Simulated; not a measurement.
The compound is PtCl2 (1T sheet).

The cell holds 3 atoms: 1 Pt and 2 Cl. Its edges and angles: a = 3.621 Å, b = 3.621 Å, c = 30.182 Å, α = 90.0°, β = 90.0°, γ = 120.0°. Vacuum lies along c.

```xyz
3
Lattice="0.0000 -2.5608 2.5608 2.5608 0.0000 -2.5608 17.4258 17.4258 17.4258" Properties=species:S:1:pos:R:3
Pt    5.5400    5.5400    5.5400
Cl    7.9944    5.4337    5.4337
Cl    5.6464    3.0856    5.6464
```

The structure was relaxed with LDA. The structure was generated from a model, not taken from a measurement. The runs that relaxed it are not among those shown. The program's search for lower electronic states was switched off, so nothing shows that the state found is the lowest. Spin-orbit coupling is left out unless a run names it. PAW set soft_2, made with PBE.

A constrained-RPA run (non-magnetic LDA; Pt d, bands v4 to c1, 6×6×1 mesh, medium accuracy) builds 5 functions on bands 3.5 eV wide, with 8.0 electrons in the window. The bare on-site interaction is 11.3 eV and the bare J 0.38 eV.

Q: Estimate U, U′ and J.

On the Pt d shell, U = 4.02 eV (36 % of the bare value), U′ = 3.42 eV, J = 0.27 eV.

The parent state is non-magnetic and the interaction static (zero frequency); U depends on the window and the orbitals, so it belongs to this model alone. Spin-orbit coupling, which is strong for atoms this heavy, is left out.

Run time: 5.9 min on 4 threads of Arm Neoverse V1, shared host (SCF and constrained RPA, LDA, PtCl2, 3 atoms, k-mesh 6×6×1, cutoff 420 eV, screening k-mesh 6×6×1).

[Paths, hosts, dates, memory and timing lines, banners, echoed tables and standing remarks are left out of the program output.]

[Logs are printed without paths, hosts, clocks, repeated set-up lines and the standing remarks that a program may print on its own settings, such as how far it seeks lower states.]

[Runs of the session that timed out or met a known fault of the program may be left out.]

[Hosts, paths, dates, database ids (printed as entryN), source tags and the programs' standing remarks are cut or masked in the printed files.]
